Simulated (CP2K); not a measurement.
## Near-edge X-ray absorption of imidazole monohydrate by TDDFT

Aim: the absorption lines of gas-phase imidazole monohydrate (N K edge), atom by atom, and how they depend on functional, basis and the core-level correction.

Main program and level: CP2K 2026.2; linear-response TDDFT with core-valence separation, all-electron GAPW.

## 1. Set-up

Bond lengths: C1–C2 1.374 Å, C2–N3 1.367 Å, N3–C4 1.366 Å, C1–N5 1.373 Å, C4–N5 1.315 Å, C1–H7 1.083 Å, C2–H8 1.081 Å, N3–H9 1.011 Å, C4–H10 1.082 Å, O6–H11 0.969 Å, O6–H12 0.982 Å. Angles: C1–C2–N3 105.1°, C1–C2–H8 132.5°, N3–C2–H8 122.4°, C2–C1–N5 110.7°, C2–C1–H7 127.8°, N5–C1–H7 121.4°, C2–N3–C4 107.5°, C2–N3–H9 126.6°, C4–N3–H9 125.9°, N3–C4–N5 111.5°, N3–C4–H10 122.5°, N5–C4–H10 126.0°, C1–N5–C4 105.2°, H11–O6–H12 100.4°.

## 2. Geometry

The start structure is a rough guess, built from the bonding pattern.

File run.inp:

```
&GLOBAL
  PROJECT mol
  RUN_TYPE GEO_OPT
  PRINT_LEVEL LOW
  PREFERRED_DIAG_LIBRARY SCALAPACK
&END GLOBAL
&MOTION
  &GEO_OPT
    OPTIMIZER BFGS
    MAX_ITER 160
    MAX_FORCE 1.0E-3
    RMS_FORCE 6.0E-4
    MAX_DR 2.0E-2
    RMS_DR 1.0E-2
  &END GEO_OPT
&END MOTION
&FORCE_EVAL
  &DFT
    BASIS_SET_FILE_NAME BASIS_MOLOPT_UZH
    POTENTIAL_FILE_NAME POTENTIAL_UZH
    CHARGE 0
    &MGRID
      CUTOFF 320
      REL_CUTOFF 40
    &END MGRID
    &SCF
      EPS_SCF 1.0E-6
      MAX_SCF 60
    &END SCF
    &XC
      &XC_FUNCTIONAL PBE
      &END XC_FUNCTIONAL
    &END XC
  &END DFT
  &SUBSYS
    &CELL
      ABC 13 13 13
      PERIODIC XYZ
    &END CELL
    &TOPOLOGY
      &CENTER_COORDINATES
      &END CENTER_COORDINATES
    &END TOPOLOGY
    &COORD
      C    -0.599600   -0.850200   -0.485100
      C    -0.254800   -0.436200   -1.749400
      N     0.463900    0.712100   -1.564700
      C     0.524100    0.946100   -0.220100
      N    -0.110200    0.016900    0.460700
      O     0.151500   -0.440600    3.155000
      H    -1.171600   -1.726300   -0.205700
      H    -0.449800   -0.846300   -2.730000
      H     0.879400    1.286300   -2.285700
      H     1.041600    1.799800    0.198400
      H    -0.738900   -0.069000    3.246500
      H     0.264500   -0.392800    2.180200
    &END COORD
    &KIND C
      BASIS_SET TZV2P-MOLOPT-PBE-GTH-q4
      POTENTIAL GTH-PBE-q4
    &END KIND
    &KIND N
      BASIS_SET TZV2P-MOLOPT-PBE-GTH-q5
      POTENTIAL GTH-PBE-q5
    &END KIND
    &KIND O
      BASIS_SET TZV2P-MOLOPT-PBE-GTH-q6
      POTENTIAL GTH-PBE-q6
    &END KIND
    &KIND H
      BASIS_SET TZV2P-MOLOPT-PBE-GTH-q1
      POTENTIAL GTH-PBE-q1
    &END KIND
  &END SUBSYS
&END FORCE_EVAL
```

Run with:

```console
> OMP_NUM_THREADS=2 cp2k.psmp -i run.inp -o run.out
```

Numbers of over 12 decimals in the logs are rounded to 6 here.

Output:

```text
 [... set-up and first SCF ...]
    17 DIIS/Diag.  0.60E-06    1.4     0.00000059       -56.5510733509 -1.53E-12
  *** SCF run converged in    17 steps ***
  Electronic density on regular grids:        -34.0000000116       -0.0000000116
  Core density on regular grids:               33.9999999980       -0.0000000020
  Total charge density on r-space grids:       -0.0000000136
  Total charge density g-space grids:          -0.0000000136
  Overlap energy of the core charge distribution:               1.95188e-06
[...]
Total charge density on r-space grids:        0.0000000570
  Total charge density g-space grids:           0.0000000570
  Overlap energy of the core charge distribution:               1.80214e-06
  Self energy of the core charge distribution:               -139.669659
  Core Hamiltonian energy:                                     42.040356
  Hartree energy:                                              57.007875
  Exchange-correlation energy:                                -15.933499
  Total energy:                                               -56.554925
 ENERGY| Total FORCE_EVAL ( QS ) energy [hartree]            -56.554925
```

Run time: 4.3 min. Hardware: 2 threads of Arm Neoverse V1, shared host; peak memory 1.2 GiB.

The optimisation converged. Bond lengths (Å): C1–C2 1.377, C1–N5 1.383, C2–N3 1.383, N3–C4 1.369, C4–N5 1.325, C–H 1.083 to 1.085, N–H 1.014, O–H 0.970 to 0.992.

## 3. N K edge, PBEh(45%), aug-cc-pVDZ

These atoms are excited: N3 (bonded to 2 C and H) and N5 (bonded to 2 C, takes 1 H bond).

File run.inp:

```
&GLOBAL
  PROJECT mol
  RUN_TYPE ENERGY
  PRINT_LEVEL LOW
  PREFERRED_DIAG_LIBRARY SCALAPACK
&END GLOBAL
&FORCE_EVAL
  &DFT
    BASIS_SET_FILE_NAME EMSL_BASIS_SETS
    POTENTIAL_FILE_NAME POTENTIAL
    AUTO_BASIS RI_XAS MEDIUM
    CHARGE 0
    &MGRID
      CUTOFF 300
      REL_CUTOFF 50
      NGRIDS 5
    &END MGRID
    &QS
      METHOD GAPW
    &END QS
    &POISSON
      PERIODIC NONE
      PSOLVER WAVELET
    &END POISSON
    &SCF
      SCF_GUESS ATOMIC
      EPS_SCF 1.0E-07
      MAX_SCF 60
    &END SCF
    &XC
      &XC_FUNCTIONAL
        &HYB_GGA_XC_PBEH
          _BETA 0.45
        &END HYB_GGA_XC_PBEH
      &END XC_FUNCTIONAL
      &HF
        FRACTION 0.45
        &MEMORY
          MAX_MEMORY 4800
        &END MEMORY
      &END HF
    &END XC
    &XAS_TDP
      &DONOR_STATES
        DEFINE_EXCITED BY_INDEX
        ATOM_LIST 3 5
        STATE_TYPES 1s 1s
        N_SEARCH 6
        LOCALIZE
      &END DONOR_STATES
      TAMM_DANCOFF T
      N_EXCITED 24
      GRID N 150 200
      &KERNEL
        RI_REGION 3
        &XC_FUNCTIONAL
          &HYB_GGA_XC_PBEH
            _BETA 0.45
          &END HYB_GGA_XC_PBEH
        &END XC_FUNCTIONAL
        &EXACT_EXCHANGE
          FRACTION 0.45
        &END EXACT_EXCHANGE
      &END KERNEL
    &END XAS_TDP
    &LOCALIZE
    &END LOCALIZE
  &END DFT
  &SUBSYS
    &CELL
      ABC 15 15 15
      PERIODIC NONE
    &END CELL
    &TOPOLOGY
      &CENTER_COORDINATES
      &END CENTER_COORDINATES
    &END TOPOLOGY
    &COORD
      C    -0.561488   -0.872872   -0.539992
      C    -0.250760   -0.437179   -1.808250
      N     0.473518    0.726306   -1.624286
      C     0.576031    0.943359   -0.276829
      N    -0.046108   -0.006462    0.406841
      O     0.112269   -0.442492    3.239034
      H    -1.113959   -1.759800   -0.250443
      H    -0.470709   -0.829281   -2.793357
      H     0.869430    1.304746   -2.357207
      H     1.112103    1.785388    0.147422
      H    -0.733328   -0.126600    3.594726
      H     0.033001   -0.285114    2.262340
    &END COORD
    &KIND C
      BASIS_SET aug-cc-pVDZ
      POTENTIAL ALL
    &END KIND
    &KIND N
      BASIS_SET aug-cc-pVDZ
      POTENTIAL ALL
    &END KIND
    &KIND O
      BASIS_SET aug-cc-pVDZ
      POTENTIAL ALL
    &END KIND
    &KIND H
      BASIS_SET aug-cc-pVDZ
      POTENTIAL ALL
    &END KIND
  &END SUBSYS
&END FORCE_EVAL
```

Output:

```text
[banner, memory and clock lines left out]
 [... set-up lines ...]
 [... banner ...]
 TOTAL NUMBERS AND MAXIMUM NUMBERS
  Total number of            - Atomic kinds:                                   4
                             - Atoms:                                         12
                             - Shell sets:                                    78
                             - Shells:                                        84
                             - Primitive Cartesian functions:                144
                             - Cartesian basis functions:                    204
                             - Spherical basis functions:                    192
  Maximum angular momentum of the orbital basis functions:                     2
 SCF PARAMETERS         Density guess:                                    ATOMIC
                        max_scf:                                              60
                        max_scf_history:                                       0
                        max_diis:                                              4
                        eps_scf:                                        1.00E-07
                        eps_scf_history:                                0.00E+00
                        eps_diis:                                       1.00E-01
                        eps_eigval:                                     1.00E-05
                        level_shift [a.u.]:                             0.000000
                        Mixing method:                           DIRECT_P_MIXING
                        No outer SCF
 Extrapolation method: initial_guess
 Number of electrons:                                                         46
 Number of occupied orbitals:                                                 23
 Number of molecular orbitals:                                                23
 Number of orbital functions:                                                192
 Number of independent orbital functions:                                    192
 SCF WAVEFUNCTION OPTIMIZATION
  Step     Update method      Time    Convergence         Total energy    Change
     1 P_Mix/Diag. 0.40E+00   18.3     0.45960580      -303.9730104549 -3.04E+02
     2 P_Mix/Diag. 0.40E+00    4.4     0.24763418      -303.1207463536  8.52E-01
     3 P_Mix/Diag. 0.40E+00    4.4     0.15187688      -302.7413466810  3.79E-01
     4 P_Mix/Diag. 0.40E+00    4.3     0.09398105      -302.5648915970  1.76E-01
     5 DIIS/Diag.  0.79E-02    4.4     0.08750979      -302.4780513068  8.68E-02
     6 DIIS/Diag.  0.35E-02    4.4     0.00929397      -302.3759472071  1.02E-01
     7 DIIS/Diag.  0.16E-02    4.4     0.00386614      -302.3759859949 -3.88E-05
     8 DIIS/Diag.  0.18E-02    4.3     0.00400976      -302.3759804933  5.50E-06
     9 DIIS/Diag.  0.34E-03    4.5     0.00015985      -302.3759894803 -8.99E-06
    10 DIIS/Diag.  0.14E-03    4.5     0.00007812      -302.3759895673 -8.70E-08
    11 DIIS/Diag.  0.32E-04    4.5     0.00001579      -302.3759895867 -1.94E-08
    12 DIIS/Diag.  0.31E-04    4.5     0.00000822      -302.3759895874 -7.25E-10
    13 DIIS/Diag.  0.25E-05    4.5     0.00000253      -302.3759895879 -4.82E-10
    14 DIIS/Diag.  0.14E-05    4.5     0.00000080      -302.3759895879 -1.58E-11
    15 DIIS/Diag.  0.79E-06    4.5     0.00000031      -302.3759895879 -1.76E-12
    16 DIIS/Diag.  0.23E-06    4.4     0.00000020      -302.3759895879 -7.96E-13
    17 DIIS/Diag.  0.14E-06    4.4     0.00000006      -302.3759895879  1.14E-13
  *** SCF run converged in    17 steps ***
  Electronic density on regular grids:        -34.7861929530       11.2138070470
  Core density on regular grids:               46.0000000000       -0.0000000000
  Hard and soft densities (Lebedev):         -218.0044531970     -206.7906455812
  Total Rho_soft + Rho1_hard - Rho1_soft      -46.0000005688
  Total charge density (r-space):              -0.0000005688
  Total Rho_soft + Rho0_soft (g-space):        -0.0000006420
  Overlap energy of the core charge distribution:               6.16258e-06
  Self energy of the core charge distribution:               -264.310357
  Core Hamiltonian energy:                                    -40.329444
  Hartree energy:                                              92.967391
  Exchange-correlation energy:                                 -9.701248
  Hartree-Fock Exchange energy:                               -17.581330
  GAPW| Exc from hard and soft atomic rho1:                   -13.282756
  GAPW| local Eh = 1 center integrals:                        -50.138252
  Total energy:                                              -302.375990
  !===========================================================================!
  !                              XAS TDP                                      !
  !    Starting TDDFPT driven X-rays absorption spectroscopy calculations     !
  !===========================================================================!
  # Create and initialize the XAS_TDP environment
 LOCALIZE| The spread relative to a set of orbitals is computed
 LOCALIZE| Orbitals to be localized: Those with index between          1 and        6
 LOCALIZE| Spread defined by the Berry phase operator
 LOCALIZE| Optimal unitary transformation generated by Jacobi algorithm
  XAS_TDP| Reference calculation: Restricted Closed-Shell Kohn-Sham
  XAS_TDP| Tamm-Dancoff Approximation (TDA): On
  XAS_TDP| Transition Dipole Representation: VELOCITY
  XAS_TDP| EPS_PGF_XAS: 1.0E-05 (= EPS_PGF_ORB)
  XAS_TDP| EPS_FILTER: 1.0E-10
  XAS_TDP| Radial Grid(s) Info: Kind,  na,  nr
                                   N, 150, 200
  XAS_TDP| RI Region's Radius:  3.00 Ang
  XAS_TDP| XC Kernel Functional(s) used for the kernel:
 [... set-up lines ...]
  XAS_TDP| Exact Exchange Kernel: Yes
  EXACT_EXCHANGE| Scale: 0.450
  EXACT_EXCHANGE| Potential : Coulomb
  EXACT_EXCHANGE| EPS_SCREENING: 1.0E-08
  XAS_TDP| Overlap matrix occupation:  1.00
  # Localizing core orbitals for better identification
    Spread Functional     sum_in -w_i ln(|z_in|^2)    sum_in w_i(1-|z_in|^2)
                          sum_in w_i(1-|z_in|^2)/n
    Initial Spread (Berry) :                 0.4991959761        0.4988378137
                                             0.0831396356
    Localization by iterative Jacobi rotation
    Localization  for spin   1 converged in      2 iterations
    Spread Functional     sum_in -w_i ln(|z_in|^2)    sum_in w_i(1-|z_in|^2)
                          sum_in w_i(1-|z_in|^2)/n
    Total Spread (Berry) :                   0.4906290237        0.4902853207
                                             0.0817142201
  # Diagonalize localized MOs wrt the KS matrix in the subspace of each excited
    atom for better donor state identification.
  # Assign the relevant subset of the    6  lowest energy MOs to excited atoms
                    Associated    Associated        Distance to   MO spread (Ang^2)
  Spin  MO index    atom index     atom kind    MO center (Ang)   -w_i ln(|z_ij|^2)
     1         2             3             N          9.775E-06           1.986E-02
     1         3             5             N          1.761E-04           1.985E-02
  # Integrating the xc kernel on the atomic grids ...
      Excited atom, natoms in RI_REGION:
                 3                    8
                 5                    9
  # Computing the RI 3-center Coulomb integrals ...
  # Computing the RI 3-center Exchange integrals for batch    1(/   1) of 2 atoms of kind: N
  # Start of calculations for donor state of type 1s for atom   3 of kind N
    The following localized MO(s) have been associated with the donor state(s)
    based on the overlap with the components of a minimal STO basis:
                                             Spin   MO index     overlap(sum)
                                                1          2          0.99181
    The next best overlap for spin 1 is 0.00000 for MO with index    1
    Mulliken population analysis retricted to the associated MO(s) yields:
                                                  Spin  MO index     charge
                                                     1         2      0.992
    Calculations done:
    First singlet XAS excitation energy (eV):                398.234085
  # Start of calculations for donor state of type 1s for atom   5 of kind N
    The following localized MO(s) have been associated with the donor state(s)
    based on the overlap with the components of a minimal STO basis:
                                             Spin   MO index     overlap(sum)
                                                1          3          0.99238
    The next best overlap for spin 1 is 0.00000 for MO with index    1
    Mulliken population analysis retricted to the associated MO(s) yields:
                                                  Spin  MO index     charge
                                                     1         3      0.992
    Calculations done:
    First singlet XAS excitation energy (eV):                395.909737
  !===========================================================================!
  !     End of TDDFPT driven X-rays absorption spectroscopy calculations      !
  !===========================================================================!
 ENERGY| Total FORCE_EVAL ( QS ) energy [hartree]           -302.375990
```

It took 1.7 min on 2 threads; peak memory 2.5 GiB; 2.9 min of CPU time.

192 basis functions. The leading line of an atom is its first one with 35 % of the strongest within 2.5 eV of its lowest line over the strength cut. The first lines with a strength over 0.0015, states within 0.01 eV together:

```csv
atom,energy (eV),states,"strength, one atom"
N3 (bonded to 2 C and H),398.23,1,0.0358
,399.37,1,0.0160
,402.02,1,0.0022
,402.08,1,0.0031
,402.44,1,0.0020
,402.90,1,0.0032
,403.19,1,0.0288
"N5 (bonded to 2 C, takes 1 H bond)",395.91,1,0.0499
,398.69,1,0.0023
,399.54,1,0.0025
,401.52,1,0.0106
,401.58,1,0.0040
,401.93,1,0.0024
,402.00,1,0.0032
```

On this uncorrected scale the thresholds (GW2X ionisation energy less its shift, from the run below) lie at N3 402.6 and N5 400.7 eV; lines above them are discretised continuum.

Broadened with Gaussians of full width 0.5 eV, alike atoms added (oscillator strength per eV; rows of zeros left out):

```csv
E (eV),sum,N3,N5
395.25,0.001,0.000,0.001
395.50,0.015,0.000,0.015
395.75,0.070,0.000,0.070
396.00,0.085,0.000,0.085
396.25,0.026,0.000,0.026
396.50,0.002,0.000,0.002
397.75,0.005,0.005,0.000
398.00,0.037,0.037,0.000
398.25,0.067,0.067,0.000
398.50,0.034,0.031,0.003
398.75,0.008,0.004,0.004
399.00,0.009,0.007,0.002
399.25,0.028,0.025,0.002
399.50,0.030,0.025,0.005
399.75,0.011,0.006,0.004
400.00,0.002,0.000,0.002
400.25,0.001,0.000,0.001
401.00,0.002,0.000,0.002
401.25,0.015,0.001,0.013
401.50,0.033,0.003,0.030
401.75,0.031,0.006,0.025
402.00,0.029,0.011,0.018
402.25,0.027,0.010,0.016
402.50,0.020,0.007,0.013
402.75,0.034,0.013,0.021
403.00,0.065,0.042,0.022
403.25,0.072,0.056,0.017
403.50,0.046,0.029,0.016
403.75,0.031,0.019,0.011
```

## 4. GW2X correction, N K edge

Changed: GW2X switched on. The orbitals of the earlier run with this functional and basis are copied in, so most of the SCF is skipped.

Edit run.inp of step 3 so:

```diff
@@ -25,3 +25,3 @@
     &SCF
-      SCF_GUESS ATOMIC
+      SCF_GUESS RESTART
       EPS_SCF 1.0E-07
@@ -64,2 +64,4 @@
       &END KERNEL
+      &GW2X
+      &END GW2X
     &END XAS_TDP
```

Output:

```text
 [... SCF ...]
 Total energy:                                              -302.375990
 [...]
  # Start of calculations for donor state of type 1s for atom   3 of kind N
    The following localized MO(s) have been associated with the donor state(s)
    based on the overlap with the components of a minimal STO basis:
                                             Spin   MO index     overlap(sum)
                                                1          2          0.99181
    The next best overlap for spin 1 is 0.00000 for MO with index    1
    Mulliken population analysis retricted to the associated MO(s) yields:
                                                  Spin  MO index     charge
                                                     1         2      0.992
    - GW2X correction for donor MO with spin  1 and MO index    2:
                             iteration                convergence (eV)
                                     1                       14.398571
                                     2                        3.349128
                                     3                        0.066192
                                     4                        0.000022
      Final GW2X shift for this donor MO (eV):   4.954316
    Calculations done:
    First singlet XAS excitation energy (eV):                403.188401
    Ionization potentials for XPS (GW2X):                    407.587446
  # Start of calculations for donor state of type 1s for atom   5 of kind N
    The following localized MO(s) have been associated with the donor state(s)
    based on the overlap with the components of a minimal STO basis:
                                             Spin   MO index     overlap(sum)
                                                1          3          0.99238
    The next best overlap for spin 1 is 0.00000 for MO with index    1
    Mulliken population analysis retricted to the associated MO(s) yields:
                                                  Spin  MO index     charge
                                                     1         3      0.992
    - GW2X correction for donor MO with spin  1 and MO index    3:
                             iteration                convergence (eV)
                                     1                       14.207967
                                     2                        3.696465
                                     3                        0.088315
                                     4                        0.000042
      Final GW2X shift for this donor MO (eV):   4.792772
    Calculations done:
    First singlet XAS excitation energy (eV):                400.702504
    Ionization potentials for XPS (GW2X):                    405.455653
  !===========================================================================!
  !     End of TDDFPT driven X-rays absorption spectroscopy calculations      !
  !===========================================================================!
 ENERGY| Total FORCE_EVAL ( QS ) energy [hartree]           -300.880277
```

Run time: 33 s. Hardware: 2 threads; peak memory 2.5 GiB.

The closing ENERGY line (-300.880 Ha) differs from the SCF total energy (-302.376 Ha); it is printed after the GW2X step and isn't used here.

Against PBEh(45%) in aug-cc-pVDZ, the leading lines move by +4.96 eV (N3, to 403.19) and +4.79 eV (N5, to 400.70).

```csv
atom,GW2X shift (eV),core ionisation energy (eV),leading line (eV),term value (eV)
N3,4.95,407.59,403.19,4.40
N5,4.79,405.46,400.70,4.76
```

(Part 1 of 2 ends here.)

[Banner, clock and machine lines of the logs are left out without a mark of their own.]

[Logs are printed without paths, hosts, clocks, repeated set-up lines and the standing remarks that a program may print on its own settings, such as how far it seeks lower states.]

[Hosts, paths, dates, database ids (printed as entryN), source tags and the programs' standing remarks are cut or masked in the printed files.]
